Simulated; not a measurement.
# VSe2 (P-3m1): electron–phonon coupling and resistivity, part 2 of 3

Wanted: the electron–phonon coupling λ, α²F(ω) and the phonon-limited resistivity of VSe2 (P-3m1), on meshes from cheap to dear.

DFT PBEsol, scalar-relativistic, plane waves, PAW; PAW set soft_1.

So far. Step 2 (Relaxation): The largest force is now 0.0010 eV/Å and the largest stress component 0.014 GPa. Step 3 (Tight relaxation): The largest force is now 5.4e-4 eV/Å and the largest stress component 0.0037 GPa, small enough for phonons. The relaxed cell has a = 3.274, c = 6.149 Å (conventional setting).

### Step 4. Coupling and resistivity: q 3×3×1, k 9×9×4, scattering 12×12×8

Phonons, couplings and the Boltzmann equation in one run.

Input file input.yaml:

```yaml
crystal:
  lattice:
    - [3.2741981643, 0.0, 0.0]
    - [-1.6370990822, 2.8355387873, 0.0]
    - [0.0, 0.0, 6.1494152209]
  atoms:
    - { symbol: V, position: [0.0, 0.0, 0.0] }
    - { symbol: Se, position: [0.3333333333, 0.6666666667, 0.2554253154] }
    - { symbol: Se, position: [0.6666666667, 0.3333333333, 0.7445746846] }
kpoints:
  mp_grid: { grid: [9, 9, 4] }
hamiltonian:
  xc: pbesol
  pseudopotentials: { kind: paw, paw: { folder: soft_1 }, xc_functional: pbe }
scf:
  occupations: { method: methfessel_paxton, width: 0.2 }
output:
  eigenvalues: true
phonons:
  method: dfpt
  qmesh: [3, 3, 1]
  temperatures: { t_max: 1000, t_step: 50 }
  qpath:
    path:
      - [[0.0, 0.0, 0.0], [0.5, 0.0, 0.0], [0.33333333, 0.33333333, 0.0], [0.0, 0.0, 0.0], [0.0, 0.0, 0.5], [0.5, 0.0, 0.5], [0.33333333, 0.33333333, 0.5], [0.0, 0.0, 0.5]]
      - [[0.5, 0.0, 0.5], [0.5, 0.0, 0.0]]
    npoints: 6
  electrical_resistivity:
    mesh: [12, 12, 8]
    temperatures: [20.0, 50.0, 80.0, 100.0, 150.0, 200.0, 273.0, 300.0, 400.0, 500.0, 600.0, 800.0]
  superconductivity: { mesh: [12, 12, 8] }
```

The run is started by

```
$ dft run input.yaml --threads 16 --pin off --max-ram 92160MiB --backend cuda --events-out ev --progress --plain --runs-dir out --max-vram 78GiB
```

Numbers of over 12 decimals in the logs are rounded to 6 here.

What it wrote:

```text
[...]
Crystal: 3 atoms, lattice volume = 57.092 Å³
Basis set: ecut = 420 eV, 1149 PW (Γ), exchange–correlation on 48×48×90 points (8 copies of the dense FFT grid, shifted against one another)
Bands: 27, of which v1, the nominal top of the filled ones, is band 23 counted from 1 (22 counted from 0)
Symmetry: 12 space group operations
k-points: 43 of 324
[...]
SCF iter   1: F=—  HF=-13745.205306 eV  |F-HF|=—  |Δ(HF+E_count)|=         —  Δρ=3.34e-1  dr2=1.38e2  ethr=3.10e-3  ⟨swp⟩=4.6  Hψ=4174  notcnv=0
[...]
SCF iter   2: F=—  HF=-13738.865500 eV  |F-HF|=—  |Δ(HF+E_count)|=    6.34e0  S|Δr|=    0.00e0  Δρ=1.35e-1  dr2=3.15e1  ethr=3.10e-3  ⟨swp⟩=3.0  Hψ=2304  notcnv=0
[...]
SCF iter  15: F=-13735.900964 eV  HF=-13735.900964 eV  |F-HF|=0.00e0  |Δ(HF+E_count)|=  5.46e-12  S|Δr|=    0.00e0  Δρ=8.06e-8  dr2=2.36e-12  ethr=1.00e-12  ⟨swp⟩=5.2  Hψ=4845  notcnv=0
SCF 1 converged in 15 iterations: F = -13735.900964 eV  dr2 = 2.36e-12
[...]
phonons: the bands overlap, so this run is a metal and interpolates without the dipole-dipole term. If the crystal is really an insulator or semiconductor, its LO-TO splitting is missing
[...]
NSCF: frozen V_eff on 43 k-points, pencils in batches of 32, up to order 108
[...]
NSCF: frozen V_eff on 43 k-points
[...]
DFPT response loops at q = (0, 0, 0) (fractional): preconditioner auto → Kerker (q_TF=auto, 2.622 Å⁻¹) (partly filled bands, converged f_vac=0.026); β = 1.00, the filter's whole step (`scf.mixing.beta` (0.50) is not read by the response loops under this deck's `scf.mixing.preconditioner`; to damp them name `kerker` or `kerker_dos`, under which they read `scf.mixing.beta`, and type it under 1.00, their step now; both keys bind the ground state too); Anderson in place of MSR1; while a model of the screening serves, it and β = 1 on shorter waves in the place of filter and β
[...]
SCF iter   1: F=—  HF=-13745.205306 eV  |F-HF|=—  |Δ(HF+E_count)|=         —  Δρ=3.34e-1  dr2=1.38e2  ethr=3.10e-3  ⟨swp⟩=4.6  Hψ=4174  notcnv=0
[...]
SCF 2 converged in 15 iterations: F = -13735.900964 eV  dr2 = 2.37e-12
[...]
SCF converged after 15 iterations
[...]
mean free path at 80 K (of a tensor a third of its trace): 7.10 nm by what each carries, 5.49 by the Fermi surface alone
  Hall coefficient in a weak field at 80 K (a third of the trace): 2.710e-10 m³/C (as a tensor it moves by 26.9 % between the two finest meshes); by each state's relaxation time: 2.435e-10 m³/C; by a constant relaxation time: 1.481e-10 m³/C
[...]
the resistivity times a path that all electrons share, by the Fermi surface of the deck's mesh alone (a third of the trace): 1.597e-15 Ω·m²
  not converged in the mesh (λ; λ_tr; the resistivity at 20 K by 517.16 %; the resistivity at 50 K by 239.47 %; the resistivity at 80 K by 189.40 %; the resistivity at 100 K by 173.26 %; the resistivity at 150 K by 154.53 %; the resistivity at 200 K by 147.15 %; the resistivity at 273 K by 141.55 %; the resistivity at 300 K by 139.71 %; the resistivity at 400 K by 133.85 %; the resistivity at 500 K by 128.12 %; the r [...]
  vibrations of 9 cells: unjudged by the run; compare a larger repeat
  the changes of the potential over all sites missed a rigid shift's by 0.00 % (the site terms' by 0.02 %)
  between the force constants' wavevectors the phonons are obtained by Fourier interpolation alone: along a vector of fewer than three repeats the shortest translation of the supercell is 6.149 Å, and under 7.500 Å the phonon self-energy is left out by default: enlarge phonons.supercell (under dfpt, phonons.qmesh)
--- Superconductivity: potentials and phonons of a 3×3×1 supercell ---
           mesh         λ    ħω_log (meV)  μ* declared at (meV)
        12×12×8    1.3105           9.345               14.731
          6×6×4    1.5735           5.713               12.040
  λ by the species' shares of the modes' patterns: V 0.6161, Se 0.6944
  with the Fermi level up to 46.1 meV (the hardest mode) off, states and modes as they are: density of states 1.1874 to 1.2694 /eV of one spin and cell, λ 1.2467 to 1.3397
  transition temperature on the deck's mesh (K), isotropic and anisotropic, restricted to the Fermi surface (FSR) and over the full bandwidth (FBW), and the last with the density of states resolved in a narrower window:
        μ*   McMillan   Allen–Dynes      iso. FSR      iso. FBW    aniso. FSR    aniso. FBW  narrow window
      0.08     11.498        13.027        12.786        12.727        13.741        13.690         13.673
      0.10     10.762        12.047        11.610        11.555        12.639        12.596         12.581
      0.12     10.029        11.111        10.498        10.447        11.603        11.568         11.555
      0.13      9.664        10.658         9.966         9.916        11.109        11.077         11.067
      0.14      9.300        10.214         9.450         9.402        10.632        10.603         10.595
      0.16      8.578         9.350         8.466         8.420         9.725         9.701          9.697
      0.20      7.165         7.713         6.688         6.646         8.095         8.079          8.086
  isotope coefficients −∂ln Tc/∂ln M under μ* = 0.13, the force constants as they are, of the isotropic transitions restricted to the Fermi surface and over the full bandwidth: V 0.297 and 0.297, Se 0.158 and 0.158
  gaps at the Fermi level over the full bandwidth under μ* = 0.1, 3.149 K: 1.216 to 3.278 meV
[...]
not converged in the mesh (λ, the transition temperature): between neighbouring meshes, the two finest first, λ moves by 20.07 % and the anisotropic transition temperature over the full bandwidth at μ* = 0.13 by 14.66 %; converged means that the two finest part by at most 2.00 % and 5.00 %
  vibrations of 9 cells: unjudged by the run; compare a larger repeat
[...]
```

Elapsed: 18 s, on 1 × NVIDIA GB200 with 16 threads of Arm Neoverse V2, shared host; peak memory 1.8 GiB.

Numbers from this step:

- zero-point energy: 0.09552 eV/cell
- share of imaginary modes in the plain interpolation between solved wavevectors: 0
- highest frequency, solved or plainly interpolated: 372 cm⁻¹
- Debye temperature (second moment): 346 K
- resistivity at 300 K: 152.5 μΩ cm, mean of the axes
- coupling constant λ: 1.31
- density of states at the Fermi level: 1.256 states/eV a spin and cell
- log mean phonon energy ħω_log: 9.345 meV
- transport coupling constant λ_tr: 2.032, 2.032, 1.26 (xx, yy, zz)
- Drude plasma energy: 4.186, 4.186, 2.341 eV (xx, yy, zz)
- resistivity times mean free path: 10.62, 10.62, 26.66 × 10⁻¹⁶ Ω m² (xx, yy, zz)
- second-moment phonon energy ħω₂: 14.73 meV

The Eliashberg function α²F has structure finer than the step of the table below, so its rows give means over 2 meV, whole bins alone (the curve runs from 0.18 to 45.9 meV). Peaks (meV: height): α²F 7.4: 0.659, 15.3: 0.325, 21.4: 0.463, 24.0: 0.356, 29.7: 0.825, 36.6: 0.238; α²F tr 7.4: 1.05, 21.4: 0.662, 24.0: 0.545, 29.7: 1.22, 36.6: 0.280.

The Eliashberg function α²F by phonon energy; means over each step:

```csv
phonon energy (meV),α²F,α²F tr
2,0.0228,0.0230
4,0.124,0.134
6,0.350,0.477
8,0.579,0.910
10,0.396,0.583
12,0.213,0.277
14,0.198,0.229
16,0.212,0.222
18,0.106,0.122
20,0.200,0.270
22,0.296,0.416
24,0.271,0.409
26,0.147,0.202
28,0.0757,0.0755
30,0.369,0.508
32,0.0167,0.0159
34,0.0497,0.0528
36,0.145,0.170
38,0.0946,0.109
40,0.0411,0.0538
42,0.0307,0.0454
44,0.0296,0.0451
```

Resistivity, by row:

```csv
T (K),ρ_xx (μΩ cm),ρ_yy,ρ_zz,"ρ by Ziman's lowest order, mean","ρ by relaxation times, mean",within 2 % of the coarser mesh
20,1.054,1.054,1.514,2.748,1.261,no
50,10.53,10.53,15.46,18.45,11.15,no
80,23.11,23.11,36.65,37.58,24.93,no
100,31.89,31.89,52.53,50.84,34.86,no
150,53.82,53.82,94.23,84.25,60.18,no
200,75.41,75.41,136.4,117.6,85.44,no
273,106.7,106.7,198.2,166.5,122.2,no
300,118.2,118.2,221.1,184.8,135.8,no
400,160.8,160.8,307.3,253,186.7,no
500,203.5,203.5,396.2,322.8,238.3,no
600,246.5,246.5,487.9,394.4,291,no
800,334,334,681.2,544.3,400.1,no
```

By its own test the run is not converged in the mesh. λ = 1.31 and 152 μΩ cm at 300 K. The run's own test puts 140 % between its two finest meshes on the component of the resistivity at 300 K that moves most, so it is not converged. By the run's own test λ moves by 20 % between its two finest scattering meshes.

### Step 5. Coupling and resistivity: q 3×3×2, k 9×9×4, scattering 18×18×8

The next rung changes the q mesh, which sets the reach of the force constants and couplings; the scattering mesh, which samples the Fermi surface.

Changes to input.yaml since step 4:

```diff
@@ -20,3 +20,3 @@
   method: dfpt
-  qmesh: [3, 3, 1]
+  qmesh: [3, 3, 2]
   temperatures: { t_max: 1000, t_step: 50 }
@@ -28,4 +28,4 @@
   electrical_resistivity:
-    mesh: [12, 12, 8]
+    mesh: [18, 18, 8]
     temperatures: [20.0, 50.0, 80.0, 100.0, 150.0, 200.0, 273.0, 300.0, 400.0, 500.0, 600.0, 800.0]
-  superconductivity: { mesh: [12, 12, 8] }
+  superconductivity: { mesh: [18, 18, 8] }
```

What it wrote:

```text
[...]
Crystal: 3 atoms, lattice volume = 57.092 Å³
Basis set: ecut = 420 eV, 1149 PW (Γ), exchange–correlation on 48×48×90 points (8 copies of the dense FFT grid, shifted against one another)
Bands: 27, of which v1, the nominal top of the filled ones, is band 23 counted from 1 (22 counted from 0)
Symmetry: 12 space group operations
k-points: 43 of 324
[...]
0.16      7.720         8.197         7.257         7.288         8.494         8.483          8.480
      0.20      6.063         6.383         5.468         5.506         6.816         6.827          6.814
[...]
converged in the mesh: between neighbouring meshes, the two finest first, λ moves by 0.13 % and the anisotropic transition temperature over the full bandwidth at μ* = 0.13 by 1.49 %; converged means that the two finest part by at most 2.00 % and 5.00 %
  vibrations of 18 cells: unjudged by the run; compare a larger repeat
[...]
[key lines of the parts left out:]
SCF converged after 15 iterations
```

Run time: 31 s. Hardware: 1 × NVIDIA GB200 with 16 threads; peak memory 2.7 GiB.

This step gave:

| Property | Result |
| --- | --- |
| zero-point energy | 0.09498 eV/cell |
| highest frequency, solved or plainly interpolated | 366.6 cm⁻¹ |
| Debye temperature (second moment) | 345 K |
| resistivity at 300 K | 141 μΩ cm, mean of the axes |
| coupling constant λ | 1.07 |
| density of states at the Fermi level | 1.19 states/eV a spin and cell |
| log mean phonon energy ħω_log | 11.62 meV |
| transport coupling constant λ_tr | 1.706, 1.706, 1.074 (xx, yy, zz) |
| Drude plasma energy | 3.988, 3.988, 2.356 eV (xx, yy, zz) |
| resistivity times mean free path | 11.28, 11.28, 26.52 × 10⁻¹⁶ Ω m² (xx, yy, zz) |
| second-moment phonon energy ħω₂ | 15.93 meV |

Phonon-limited, linearised Boltzmann equation on a 18x18x8 mesh. The resistivity by temperature; values in μΩ cm:

```csv
temperature (K),along x,along z
20,0.534,1.38
50,8.94,15.2
80,20.8,35.2
100,29.1,50.0
150,49.8,88.5
200,69.8,127
273,98.4,184
300,109,205
400,147,286
500,184,370
600,220,457
800,291,641
```

The self-energy step met imaginary modes, so this run fell back to plain Fourier phonons and is not comparable with runs that kept it. By its own test the run is not converged in the mesh. λ = 1.07 and 141 μΩ cm at 300 K, against 1.31 and 152 in the run with q 3×3×1, k 9×9×4, scattering 12×12×8 (-18.3 % and -7.5 %). The run's own test puts 11 % between its two finest meshes on the component of the resistivity at 300 K that moves most, more than that change.

### Step 6. Resistivity: q 6×6×2, k 12×12×6, scattering 24×24×8

The next rung changes the q mesh, which sets the reach of the force constants and couplings; the k mesh of the density and its response; the scattering mesh, which samples the Fermi surface.

Changes to input.yaml since step 5:

```diff
@@ -10,3 +10,3 @@
 kpoints:
-  mp_grid: { grid: [9, 9, 4] }
+  mp_grid: { grid: [12, 12, 6] }
 hamiltonian:
@@ -20,3 +20,3 @@
   method: dfpt
-  qmesh: [3, 3, 2]
+  qmesh: [6, 6, 2]
   temperatures: { t_max: 1000, t_step: 50 }
@@ -28,4 +28,4 @@
   electrical_resistivity:
-    mesh: [18, 18, 8]
+    mesh: [24, 24, 8]
     temperatures: [20.0, 50.0, 80.0, 100.0, 150.0, 200.0, 273.0, 300.0, 400.0, 500.0, 600.0, 800.0]
-  superconductivity: { mesh: [18, 18, 8] }
+  superconductivity: { mesh: [24, 24, 8] }
```

What it wrote:

```text
[...]
Crystal: 3 atoms, lattice volume = 57.092 Å³
Basis set: ecut = 420 eV, 1149 PW (Γ), exchange–correlation on 48×48×90 points (8 copies of the dense FFT grid, shifted against one another)
Bands: 27, of which v1, the nominal top of the filled ones, is band 23 counted from 1 (22 counted from 0)
Symmetry: 12 space group operations
k-points: 100 of 864
[...]
0.12     10.479        11.593        10.700        10.718        11.917        11.861         11.881
      0.13     10.102        11.127        10.197        10.215        11.454        11.403         11.420
      0.14      9.726        10.670         9.707         9.726        11.006        10.960         10.975
      0.16      8.980         9.779         8.769         8.791        10.152        10.116         10.125
      0.20      7.518         8.088         7.054         7.086         8.605         8.590          8.588
[...]
vibrations of 72 cells: unjudged by the run; compare a larger repeat
[...]
[key lines of the parts left out:]
SCF converged after 15 iterations
```

Wall time 2 min (1 × NVIDIA GB200 with 16 threads); peak memory 9.1 GiB.

Numbers from this step:

```yaml
zero_point_energy: 0.09525 eV/cell
highest_frequency_solved_or_plainly_interpolated: 364.6 cm⁻¹
resistivity_at_300_k: 174.3 μΩ cm, mean of the axes
coupling_constant_lambda: 1.323
density_of_states_at_the_fermi_level: 1.191 states/eV a spin and cell
log_mean_phonon_energy_omega_log: 9.652 meV
transport_coupling_constant_lambda_tr: 2.381, 2.381, 1.382 (xx, yy, zz)
drude_plasma_energy: 4.002, 4.002, 2.359 eV (xx, yy, zz)
resistivity_times_mean_free_path: 11.27, 11.27, 26.36 × 10⁻¹⁶ Ω m² (xx, yy, zz)
second_moment_phonon_energy_omega: 14.06 meV
```

The self-energy step met imaginary modes, so this run fell back to plain Fourier phonons and is not comparable with runs that kept it. By its own test the run is not converged in the mesh. λ = 1.32 and 174 μΩ cm at 300 K, against 1.07 and 141 in the run with q 3×3×2, k 9×9×4, scattering 18×18×8 (+23.6 % and +23.6 %). N(E_F) moves by +0.1 % and the coupling-weighted phonon energy by -11.8 %; λ goes as N/ω², which would give +28.5 % if the matrix elements stayed. The run's own test puts 21 % between its two finest meshes on the component of the resistivity at 300 K that moves most.

[end of part 2 of 3]

[Logs are printed without paths, hosts, clocks, repeated set-up lines and the standing remarks that a program may print on its own settings, such as how far it seeks lower states.]

[Hosts, paths, dates, database ids (printed as entryN), source tags and the programs' standing remarks are cut or masked in the printed files.]
